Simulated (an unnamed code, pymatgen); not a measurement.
# Indexing a powder pattern

A single-phase powder gives the lines below with Mo Kα (mean) X-rays, λ = 0.71073 Å. It contains Ge and Cu.

Simulated with pymatgen: kinematic powder X-ray diffraction, neutral independent atoms without anomalous dispersion, Lorentz-polarisation factor of an unpolarised beam without monochromator; isotropic B of 0.35 Å² (Ge) and 0.44 Å² (Cu). Listed are lines of intensity 0.1 or more between 1° and 70°.

2θ in degrees (relative intensity): 13.287 (0.2), 18.833 (100), 23.119 (0.1), 26.757 (17), 29.985 (0.2), 32.925 (33), 38.201 (9.3), 40.617 (0.2), 42.920 (11), 47.252 (2.5), 51.301 (10), 55.132 (0.9), 58.791 (3.8), 62.315 (1.9), 65.727 (1.5), 69.051 (1.2)

Find the lattice, the cell and the symmetry.

Take 1/d² = (2 sin θ/λ)² for each line. The values are whole multiples N of one number, 0.105988 Å⁻², so the metric is cubic with N = h² + k² + l².

| 2θ (°) | 1/d² (Å⁻²) | N | hkl | a = d√N (Å) |
| --- | --- | --- | --- | --- |
| 13.287 | 0.10599 | 1 | 100 | 3.0717 |
| 18.833 | 0.21197 | 2 | 110 | 3.0717 |
| 23.119 | 0.31797 | 3 | 111 | 3.0716 |
| 26.757 | 0.42395 | 4 | 200 | 3.0717 |
| 29.985 | 0.52993 | 5 | 210 | 3.0717 |
| 32.925 | 0.63594 | 6 | 211 | 3.0716 |
| 38.201 | 0.84790 | 8 | 220 | 3.0716 |
| 40.617 | 0.95389 | 9 | 221, 300 | 3.0717 |
| 42.920 | 1.05989 | 10 | 310 | 3.0716 |
| 47.252 | 1.27183 | 12 | 222 | 3.0717 |
| 51.301 | 1.48384 | 14 | 321 | 3.0716 |
| 55.132 | 1.69583 | 16 | 400 | 3.0716 |
| 58.791 | 1.90775 | 18 | 411, 330 | 3.0717 |
| 62.315 | 2.11978 | 20 | 420 | 3.0716 |
| 65.727 | 2.33170 | 22 | 332 | 3.0717 |
| 69.051 | 2.54372 | 24 | 422 | 3.0716 |

Cell: a = 3.0717 Å; volume 29.0 Å³.

In the true structure no condition holds for general hkl: the lattice is primitive. The space group sets no further condition on zones or rows. Absences alone leave P23, Pm-3, P432, P-43m and Pm-3m; intensities must choose among them.

The lines alone don't give the cell's content. In the model, 1 formula unit of CuGe fills the cell, 14.5 Å³ a site, density 7.80 g/cm³.

The structure behind the pattern is CuGe in Pm-3m (no. 221):

| site | atom | x | y | z |
| --- | --- | --- | --- | --- |
| 1b | Ge | 1/2 | 1/2 | 1/2 |
| 1a | Cu | 0 | 0 | 0 |

The structure is made up (other elements in a known structure type) and was relaxed with DFT (PBEsol) in that symmetry; it need not be stable.

What the underlying runs cost (CuGe), all on 4 threads of Arm Neoverse V1, shared host:

| program | run | level | atoms | k-mesh | cutoff | wall time |
| --- | --- | --- | --- | --- | --- | --- |
| pymatgen | X-ray powder pattern | – | – | – | – | 1.5 s |
| unnamed code | cell relaxation | PBEsol, spin-polarised | 2 | 8×8×8 | 420 eV | 4.1 s |

[A formula made up here can match a known compound.]
